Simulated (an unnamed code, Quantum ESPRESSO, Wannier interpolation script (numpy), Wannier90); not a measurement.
## Spin Hall response of honeycomb sheet of PBi

How well does honeycomb sheet of PBi turn a charge current into a spin current?

Calculated with the unnamed code; PBE, plane waves, spinors with spin–orbit coupling; Wannier interpolation.

### Step 1. Starting point

The cell holds 2 atoms: 1 P and 1 Bi. Its edges and angles: a = 3.692 Å, b = 3.692 Å, c = 14.400 Å, α = 90.0°, β = 90.0°, γ = 120.0°. own sheet built from covalent radii, 13 A of vacuum; start for a relaxation. Vacuum lies along c.

 

### Step 2. Coarse relaxation

The built sheet is only a guess, so atoms and in-plane cell are relaxed first, cheaply: no spin–orbit coupling and a coarse mesh. The height of the cell is held.

Input file input.yaml:

```yaml
crystal:
  lattice:
    - [3.691544, 0.0, 0.0]
    - [-1.845772, 3.196971, 0.0]
    - [0.0, 0.0, 14.4]
  atoms:
    - { symbol: P, position: [0.33333333, 0.66666667, 0.54861111] }
    - { symbol: Bi, position: [0.66666667, 0.33333333, 0.45138889] }
kpoints:
  mp_grid: { grid: [5, 5, 1] }
scf:
  occupations: { method: fermi_dirac, width: 0.05 }
  max_iter: 100
  lower_state_search: "off"
hamiltonian:
  xc: pbe
  pseudopotentials: { kind: paw, paw: { folder: soft_1 } }
relax:
  adjacent_minimum: "off"
  f_tol: 0.05
  max_steps: 40
  cell: { fix: [c, alpha, beta] }
```

On the command line:

```console
$ dft run input.yaml --threads 4 --pin off --max-ram 10240MiB --backend cpu --events-out ev --progress --plain --runs-dir out
```

Numbers of over 12 decimals in the logs are rounded to 6 here.

The log of the run:

```text
Engine: dft, aarch64-unknown-linux-gnu
Pseudopotentials: kind: paw
Pseudopotential: P, paw, valence charge 5, recommended cutoff 420 eV (normal), soft_1/P.paw
Pseudopotential: Bi, paw, valence charge 15, recommended cutoff 420 eV (normal), soft_1/Bi.paw
Functional definition: PBE
  parameter kappa = 0.804
  parameter beta = 0.066725
  exchange = pbe_x(kappa = kappa, mu = beta*pi^2/3)
[...]
P = ⅓ Tr σ = -0.0051 GPa (-0.051 kbar)
--- Relaxed structure (5 steps of the walk, 5 accepted, 1 SCFs on fresh bases) ---
  F+E_penalty+E_count = -13154.41836649 eV   max|allowed force component| = 1.783e-3 eV/Å   (the final SCF, on the basis selected at the relaxed cell)
  cell:  # Å, volume = 188.9210 Å³
    - [3.892185, 0, 0]
    - [-1.946093, 3.370731, 0]
    - [0, 0, 14.4]
  atoms:
    - { symbol: P, position: [0.333333, 0.666667, 0.551053] }
    - { symbol: Bi, position: [0.666667, 0.333333, 0.448947] }
[key lines of the parts left out:]
SCF converged after 7 iterations
Free energy (F): -13154.418366 eV
Fermi energy:    -0.621638 eV
```

Run time: 5.4 s. Hardware: 4 threads of Arm Neoverse V2, shared host; peak memory 0.41 GiB; 8.4 s of CPU time.

Step by step:

| step | energy less that of the first step (eV) | largest force component (eV/Å) | pressure (GPa) | volume (Å³) |
| --- | --- | --- | --- | --- |
| 1 | 0.0000 | 1.7473 | 3.07 | 169.95 |
| 2 | -0.1219 | 1.4201 | -0.86 | 184.05 |
| 3 | -0.2329 | 0.0437 | -0.29 | 193.41 |
| 4 | -0.2383 | 0.0152 | -0.08 | 189.94 |
| 5 | -0.2386 | 0.0017 | -0.01 | 188.92 |
| 6* | -0.2392 | 0.0018 | -0.01 | 188.92 |

Relaxation steps marked * repeat the geometry before them on a plane-wave basis chosen anew for their cell, so energy and pressure can jump there.

The run keeps the 6 symmetry operations that it works with, so distortions that break them were not tested.

| cell as run | before | after | change |
| --- | --- | --- | --- |
| a (Å) | 3.692 | 3.892 | +5.4 % |
| b (Å) | 3.692 | 3.892 | +5.4 % |

The atoms that moved most (Å, along periodic axes as changes of fractional coordinates times the final cell, across vacuum about the mean position):

| atom | dx | dy | dz | length |
| --- | --- | --- | --- | --- |
| P1 | 0.000 | 0.000 | 0.035 | 0.035 |
| Bi2 | 0.000 | 0.000 | -0.035 | 0.035 |

The relaxed structure:

```xyz
2
Lattice="3.8922 0.0000 0.0000 -1.9461 3.3707 0.0000 0.0000 0.0000 14.4000" Properties=species:S:1:pos:R:3
P     0.0000    2.2472    7.9352
Bi    1.9461    1.1236    6.4648
```

### Step 3. Relaxation

A finer mesh and a tighter force limit carry the relaxation on; a new start also renews the basis for the changed cell.

input.yaml, the sections that differ from step 2:

```yaml
crystal:
  lattice:
    - [3.8921853339, 0.0, 0.0]
    - [-1.9460926669, 3.3707313754, 0.0]
    - [0.0, 0.0, 14.4]
  atoms:
    - { symbol: P, position: [0.3333333333, 0.6666666667, 0.5510533789] }
    - { symbol: Bi, position: [0.6666666667, 0.3333333333, 0.4489466211] }
kpoints:
  mp_grid: { grid: [7, 7, 1] }
relax:
  adjacent_minimum: "off"
  f_tol: 0.01
  max_steps: 60
  cell: { fix: [c, alpha, beta] }
# scf, hamiltonian: as in step 2
```

The log of the run:

```text
[...]
Crystal: 2 atoms, lattice volume = 188.921 Å³
Basis set: ecut = 420 eV, 3733 PW (Γ), exchange–correlation on 54×54×200 points (8 copies of the dense FFT grid, shifted against one another)
Bands: 14, of which v1, the nominal top of the filled ones, is band 10 counted from 1 (9 counted from 0)
Symmetry: 6 space group operations
[...]
k-points: 8 of 49 (time reversal used)
[...]
0.000000       0.007254      -0.000000
       -0.000000      -0.000000      -0.003552
  P = ⅓ Tr σ = 0.0037 GPa (0.037 kbar)
--- Relaxed structure (3 steps of the walk, 3 accepted, 1 SCFs on fresh bases) ---
[...]
cell:  # Å, volume = 188.1043 Å³
    - [3.883764, -2.8804979786489674e-11, 0]
    - [-1.941882, 3.363438, 0]
    - [0, 0, 14.4]
  atoms:
    - { symbol: P, position: [0.333333, 0.666667, 0.551168] }
    - { symbol: Bi, position: [0.666667, 0.333333, 0.448832] }
[key lines of the parts left out:]
SCF converged after 7 iterations
Free energy (F): -13154.452887 eV
Fermi energy:    -0.598493 eV
```

It took 2.2 s on 4 threads; peak memory 0.42 GiB.

The steps of the relaxation:

| step | energy less that of the first step (eV) | largest force component (eV/Å) | pressure (GPa) | volume (Å³) |
| --- | --- | --- | --- | --- |
| 1 | 0.0000 | 0.0077 | -0.04 | 188.92 |
| 2 | -0.0001 | 0.0440 | -0.03 | 188.09 |
| 3 | -0.0002 | 0.0047 | 0.00 | 188.10 |
| 4* | -0.0002 | 0.0047 | 0.00 | 188.10 |

Relaxation steps marked * repeat the geometry before them on a plane-wave basis chosen anew for their cell, so energy and pressure can jump there.

The run keeps the 6 symmetry operations that it works with, so distortions that break them were not tested.

| cell as run | before | after | change |
| --- | --- | --- | --- |
| a (Å) | 3.892 | 3.884 | -0.2 % |
| b (Å) | 3.892 | 3.884 | -0.2 % |

The relaxed structure:

```xyz
2
Lattice="3.8838 0.0000 0.0000 -1.9419 3.3634 0.0000 0.0000 0.0000 14.4000" Properties=species:S:1:pos:R:3
P     0.0000    2.2423    7.9368
Bi    1.9419    1.1211    6.4632
```

The relaxations use PAW potentials, the runs below norm-conserving ones.

### Step 4. The state with spin–orbit coupling

Without spin–orbit coupling the spin Hall conductivity of a non-magnetic crystal vanishes, so the run uses two-component states. It also sets the energy scale for the windows of the Wannier step. A path through the zone is solved too, as a test for the model.

Input file input.yaml:

```yaml
crystal:
  lattice:
    - [3.88376382, 0.0, 0.0]
    - [-1.94188191, 3.3634381305, 0.0]
    - [0.0, 0.0, 14.4]
  atoms:
    - { symbol: P, position: [0.3333333333, 0.6666666667, 0.5511675223] }
    - { symbol: Bi, position: [0.6666666667, 0.3333333333, 0.4488324777] }
kpoints:
  mp_grid: { grid: [6, 6, 1] }
  band_path:
    path:
      - [0.0, 0.0, 0.0]
      - [0.5, 0.0, 0.0]
      - [0.3333333333, 0.3333333333, 0.0]
      - [0.0, 0.0, 0.0]
    npoints: 15
scf:
  occupations: { method: fermi_dirac, width: 0.05 }
  n_extra_bands: 8
  max_iter: 120
  lower_state_search: "off"
hamiltonian:
  xc: pbe
  pseudopotentials: { kind: nc_fr }
magnetization:
  noncollinear: true
  spin_orbit: true
basis:
  ecutwfc: 720.0
output:
  write_bands: true
  eigenvalues: true
checkpoint:
  write: ck
```

The log of the run:

```text
Warning: basis.ecutwfc = 720 eV is below the records' recommended 897.975746 eV, and the density's cutoff is lower with it unless basis.ecutrho_ratio is high enough to keep the records' density cutoff: compare with a run at a higher cutoff
[...]
non-collinear run that drives no moment, with spin-orbit: no starting moment large enough to seed its density (crystal.atoms[].spin), no starting occupations that ask for one, no magnetisation constraint and no magnetic field, so the semilocal B_xc is pinned to zero
Crystal: 2 atoms, lattice volume = 188.104 Å³
Basis set: ecut = 720 eV, 8301 PW (Γ)
Bands: 28, of which v1, the nominal top of the filled ones, is band 20 counted from 1 (19 counted from 0)
Symmetry: 6 space group operations + 6 with time reversal
[...]
k-points: 7 of 36 (time reversal used)
Projection manifold: j_resolved (fully-relativistic pseudo-atomic orbitals)
[...]
SCF iter   1: F=—  HF=-2409.906005 eV  |F-HF|=—  |Δ(HF+E_count)|=         —  Δρ=1.78e-2  dr2=2.03e0  dr2_m=0.00e0 (ungated)  ethr=3.10e-3  |M|=0.00e0 ∫|m|=0.00e0 μB  |m|>n=0.0e0 m-floor=0.0e0 τ_xc=0.0e0  β_m=0.30  ⟨swp⟩=13.0  Hψ=1475  notcnv=0  defer=4
[...]
SCF iter   8: F=-2409.568141 eV  HF=-2409.568141 eV  |F-HF|=2.24e-8  |Δ(HF+E_count)|=   3.00e-7  Δρ=7.11e-6  dr2=4.87e-8  dr2_m=0.00e0 (ungated)  ethr=5.00e-10  |M|=0.00e0 ∫|m|=0.00e0 μB  |m|>n=0.0e0 m-floor=0.0e0 τ_xc=0.0e0  ⟨swp⟩=15.9  Hψ=915  notcnv=0
SCF 1 converged in 8 iterations: F = -2409.568141 eV  dr2 = 4.87e-8
NSCF: frozen V_eff on 46 k-points
SCF converged after 8 iterations
Magnetization: |M| = 0.0000 μB,  M = (+0.0000, +0.0000, +0.0000) μB
Absolute magnetization: 0.0000 μB (∫|m|)
  site 0: m = (+0.0000, +0.0000, +0.0000) μB, |m| = 0.0000 μB  (R = 1.11 Å)
  site 1: m = (+0.0000, +0.0000, +0.0000) μB, |m| = 0.0000 μB  (R = 1.11 Å)
Free energy (F): -2409.568141 eV
[...]
Internal energy: -2409.568140 eV  (E = F + TS)
E sigma→0 (E₀):  -2409.568141 eV
Entropy (-TS):   -0.000001 eV (-0.000 meV/atom)
Fermi energy:    -0.550760 eV
[...]
--- Band table (eV; the first three rows and the last of 7) ---
  k-point 0: bands = [... 16 lower, -1.3216, -1.3216, -1.1130, -1.1130, 0.0881, 0.0881, 1.7073, 1.7073, ... 4 higher]
  k-point 1: bands = [... 16 lower, -2.1640, -1.8480, -1.4501, -1.4062, 0.5630, 0.7567, 1.6149, 2.3285, ... 4 higher]
  k-point 2: bands = [... 16 lower, -2.8476, -2.5438, -1.9450, -1.7366, 0.0768, 0.4359, 1.8756, 2.4839, ... 4 higher]
  k-point 6: bands = [... 16 lower, -3.6124, -2.8635, -2.8343, -2.6881, 0.4501, 0.9185, 2.0474, 2.7376, ... 4 higher]
```

It took 16 s on 4 threads; peak memory 1.2 GiB; 64 s of CPU time.

In the SCF lines HF is the Harris–Foulkes energy and dr2 the Hartree energy of the density residual, in eV; the loop may stop once dr2 is under the threshold and the program's other checks hold. Hψ counts applications of the Hamiltonian.

Numbers from this step:

```
Fermi energy                      : -0.5508 eV
gap, the smaller of mesh and path : 1.178 eV
```

The run, held to time reversal, converged; its Fermi energy lies at -0.55 eV on this program's zero.

The cutoff lies under the one recommended for these potentials, to save time; total energies need not be converged at it.

### Step 5. Topological invariants

The run restarts from the converged density, follows the filled states over planes of the zone, and reads parities where the symmetry of the state allows it.

input.yaml, the sections that differ from step 4:

```yaml
kpoints:
  mp_grid: { grid: [6, 6, 1] }
checkpoint:
  read: ck
output:
  topological_invariants: true
# crystal, scf, hamiltonian, magnetization, basis: as in step 4
```

The log of the run:

```text
[...]
Crystal: 2 atoms, lattice volume = 188.104 Å³
Basis set: ecut = 720 eV, 8301 PW (Γ)
Bands: 28, of which v1, the nominal top of the filled ones, is band 20 counted from 1 (19 counted from 0)
[... 1 set-up line left out ...]
[...]
k-points: 7 of 36 (time reversal used)
[...]
--- Topological invariants of the lowest 20 bands, as many as the electrons (of this functional, at the state reached) ---
  two sampled axes: the sheet's index is ν = 0
  bands 20 and 21 are separated throughout the plane, as estimated from the states at the SCF's k-points
  smallest direct gap kept (no minimum is searched for): 1.2011 eV, known to 6.3e-4 eV, at k = (0.0000, 0.0000, 0.0000) in reciprocal vectors
  plane       ν
  k3 = 0      0
[key lines of the parts left out:]
Converged-ψ floor refinement (derivative, response, wavefunction or occupation consumer): ⟨swp⟩=7.1  Hψ=1660  notcnv=0
SCF converged after 3 iterations
Magnetization: |M| = 0.0000 μB,  M = (+0.0000, +0.0000, +0.0000) μB
Free energy (F): -2409.568141 eV
Fermi energy:    -0.550891 eV
```

It took 12 s on 4 threads; peak memory 1.1 GiB; 46 s of CPU time.

Planes of the zone:

| normal | place | result |
| --- | --- | --- |
| b3 | centre | ν = 0 |

The Z₂ index is 0: no edge states are protected by time reversal.

### Step 6. Wannier functions

Hall sums need up to millions of k-points, far too many to solve directly. Wannier functions carry the Hamiltonian from a coarse mesh to any point. States in the frozen window are kept exactly on the mesh, and the wide outer window gives the s and p orbitals states to project on.

Trial orbitals: P 3s, P 3p, Bi 6s and Bi 6p (16 spinor functions). The windows are counted from -0.52 eV, midway between the highest filled and the lowest empty state of the run before: outer to 10.0 eV above it, frozen to 2.9 eV.

Changes to input.yaml since step 5:

```diff
@@ -25,3 +25,12 @@
   read: ck
+  post_process_only: true
 output:
-  topological_invariants: true
+  wannier:
+    kmesh: [4, 4, 1]
+    projections:
+      - { species: P, l: s, shell: 3 }
+      - { species: P, l: p, shell: 3 }
+      - { species: Bi, l: s, shell: 6 }
+      - { species: Bi, l: p, shell: 6 }
+    seedname: w
+    disentanglement: { window: [-13.92, 9.48], frozen_window: [-13.92, 2.41] }
```

The log of the run:

```text
[...]
Crystal: 2 atoms, lattice volume = 188.104 Å³
Basis set: ecut = 720 eV, 8301 PW (Γ)
Bands: 28, of which v1, the nominal top of the filled ones, is band 20 counted from 1 (19 counted from 0)
[... 1 set-up line left out ...]
[...]
k-points: 7 of 36 (time reversal used)
Projection manifold: j_resolved (fully-relativistic pseudo-atomic orbitals)
[...]
SCF 1: post-processed at a frozen density
[...]
WARN: eigensolver did not converge in 6 slots of this pass, the one above among them; of largest residual over every band (k=4): 2 band(s) unlocked (lowest unlocked band 26, counted from 0; max residual 2.44e-3 eV among the unlocked bands, 2.44e-3 eV over every band); of lowest unlocked band (k=1): band 25
the Wannier pass solved 6 of the 16 points of its mesh, and has the states at the others by symmetry: states obtained by the crystal's operations at points that were solved too leave a residual of 1.60e-13 eV (read by the count's bands and the next), within 6.67e-6 eV
[...]
post-processed at a frozen density (a non-self-consistent diagonalisation pass)
Frozen density: held to its close (this run's Kohn–Sham map moves it by 0.998 times the closing residual that it is held to, a close tighter than 2.5e-8 e/Å³ being held as that figure; up to 4 times is held)
Magnetization: |M| = 0.0000 μB,  M = (+0.0000, +0.0000, +0.0000) μB
Absolute magnetization: 0.0000 μB (∫|m|)
  site 0: m = (+0.0000, +0.0000, +0.0000) μB, |m| = 0.0000 μB  (R = 1.11 Å)
  site 1: m = (+0.0000, +0.0000, +0.0000) μB, |m| = 0.0000 μB  (R = 1.11 Å)
Free energy (F): -2409.568141 eV
[...]
Internal energy: -2409.568140 eV  (E = F + TS)
E sigma→0 (E₀):  -2409.568141 eV
Entropy (-TS):   -0.000001 eV (-0.000 meV/atom)
Fermi energy:    -0.550760 eV
[...]
--- Band table (eV; the first three rows and the last of 7) ---
  k-point 0: bands = [... 16 lower, -1.3216, -1.3216, -1.1130, -1.1130, 0.0881, 0.0881, 1.7073, 1.7073, ... 4 higher]
  k-point 1: bands = [... 16 lower, -2.1640, -1.8480, -1.4501, -1.4062, 0.5630, 0.7567, 1.6149, 2.3285, ... 4 higher]
  k-point 2: bands = [... 16 lower, -2.8476, -2.5438, -1.9450, -1.7366, 0.0768, 0.4359, 1.8756, 2.4839, ... 4 higher]
  k-point 6: bands = [... 16 lower, -3.6124, -2.8635, -2.8343, -2.6881, 0.4501, 0.9185, 2.0474, 2.7376, ... 4 higher]
```

It took 25 s on 4 threads; peak memory 1.1 GiB.

The run warns that some states missed the solver's threshold; the test on the path below shows whether that reached the model.

The run wrote the overlaps, projections and energies for the next step.

### Step 7. Interpolation on dense meshes

Now the model is summed over the zone. Several meshes show the convergence; the finer ones use the symmetry of the state to skip equivalent points.

A script picks the subspace from the projections, lowers the spread by a short descent, and takes spin and orbital operators from the orthonormalised projections. Pairs of states closer than 0.02 eV are damped in the spin and orbital sums (the key broadening serves the optics alone). Meshes are rounded to multiples of the Wannier mesh, and the results are averaged over the point group, which imposes its zeros and equalities. The tops of the windows are set anew from the energies on the Wannier mesh. The cell holds 14.4 Å along the normal, vacuum included. Logs give S/cm of that cell; tables and results give the sheet's conductance, and components with a current or field along the normal have no meaning.

Input file berry.in:

```
seed = w
model = projections
fermi_energy = -0.52381
temperature = 100
threads = 4
meshes = 48 48 1  104 104 1  156 156 1
reduce_mesh = true
outer_window = -13.92 9.23
frozen_window = -13.92 2.82
subspace_iterations = 15
spread_steps = 150
start = atomic
broadening = 0.1
plane = -0.5 -0.5 -0.0  1 0 0  0 1 0
plane_points = 61
bands_file = bands.tsv
path = 0 0 0  0.5 0 -0  0.33333333 0.33333333 -0  0 0 0
check_window = 2.09
```

On the command line:

```console
$ python berry.py berry.in
```

The log of the run:

```text
Wannier interpolation of Berry-phase quantities

 bands 44, functions 16, k-points 16 (4 4 1), neighbours 8
 states in the outer window: 32 to 33; frozen: 14 to 14
 subspace: Omega_I = 25.5930 A^2 after 14 iterations; least singular value of the projections 5.37e-01; spread descent 53 steps; share on the trial orbitals 0.9809
 total spread 32.2810 A^2
   n      centre (A)                     spread (A^2)
   1    0.0000    2.2831    7.3386     1.6040
   2    0.0000    2.2831    7.3386     1.6040
   3    0.0000    2.7429    8.2810     1.4862
   4    0.0000    2.7429    8.2810     1.4862
   5    0.0000    2.2986    7.9365     2.1568
   6    0.0000    2.2986    7.9365     2.1568
[...]
sums are averaged over 12 operations of the point group (6 with time reversal)

 bands on the path within 2.09 eV of the Fermi level: miss against the run's own, r.m.s. 58.6 meV, largest 204 meV (444 levels)
 model ready after 0 s

 anomalous Hall conductivity at the Fermi level (S/cm)
   mesh            T = 0: yz          zx          xy    |  T: yz          zx          xy       seconds   points summed
   48   48    1          0.0         0.0         0.0  |         0.0         0.0         0.0       0.3      2304
  104  104    1          0.0         0.0         0.0  |         0.0         0.0         0.0       0.1      1120
  156  156    1          0.0         0.0         0.0  |         0.0         0.0         0.0       0.3      2352
 mesh 48 48 1: spin Hall z:xy x:yz y:zx       5.0       5.4       5.4; orbital     -12.6       9.1      14.9; Nernst   0.000   0.000   0.000
 mesh 104 104 1: spin Hall z:xy x:yz y:zx       5.5       5.0       4.8; orbital     -16.3       8.9      15.8; Nernst   0.000   0.000   0.000
 mesh 156 156 1: spin Hall z:xy x:yz y:zx       5.5       5.0       4.8; orbital     -16.3       8.9      15.8; Nernst   0.000   0.000   0.000
 largest part removed by the averaging on the shifted mesh 48 48 1 (noise of model and mesh): ahc 0, shc 1, ohc 6

 at the Fermi level, T = 100 K: states below 10.000, density of states 0.000 /eV a cell
[...]
plasma energies xx yy zz (eV):    0.000    0.000    0.000
[...]
spin Hall conductivity ((hbar/e) S/cm); rows current, columns field
   x        -2.6        0.0        0.0
             0.0        2.6        5.0
             0.0       -4.8        0.0
   y         0.0        2.6       -5.0
             2.6        0.0        0.0
             4.8        0.0        0.0
   z         0.0        5.5        0.0
            -5.5        0.0        0.0
             0.0        0.0        0.0
 orbital (atom-centred) Hall conductivity ((hbar/e) S/cm); rows current, columns field
   x       -15.9        0.0        0.0
             0.0       15.9        8.9
             0.0      -15.8        0.0
   y         0.0       15.9       -8.9
            15.9        0.0        0.0
            15.8        0.0        0.0
   z         0.0      -16.3        0.0
            16.3        0.0        0.0
             0.0        0.0        0.0
[...]
curvature map on 61 x 61 points: largest |Omega| x y z (A^2)        2.3        2.2        1.7

 done after 1 s
```

It took 1.7 s on 4 threads; peak memory 0.09 GiB.

The model misses the run's bands near the Fermi energy by more than 50 meV r.m.s. or 400 meV, so its sums are not taken as properties.

Numbers from this step:

| Item | Value |
| --- | --- |
| least singular value of the projections | 0.5369 |
| miss along the path near the Fermi energy, r.m.s. | 0.05857 eV |
| miss along the path near the Fermi energy, largest | 0.2036 eV |

### Step 8. Outcome

| Quantity | Value |
| --- | --- |
| Hall conductivities | none obtained |

What this shows: No Hall value is taken from this chain: the model missed its limits, as told above.

[Logs and program files are shortened in this print: banners, set-up blocks, solver, clock and traceback lines can be left out without a mark of their own.]

[Logs are printed without paths, hosts, clocks, repeated set-up lines and the standing remarks that a program may print on its own settings, such as how far it seeks lower states.]

[Hosts, paths, dates, database ids (printed as entryN), source tags and the programs' standing remarks are cut or masked in the printed files.]

[Where a cell is said to come from a database of computed structures, the database is the Materials Project.]

[Lattice constants of own cells that a recipe calls measured were typed without a cited source.]

[This study's Quantum ESPRESSO runs used version 7.5.]
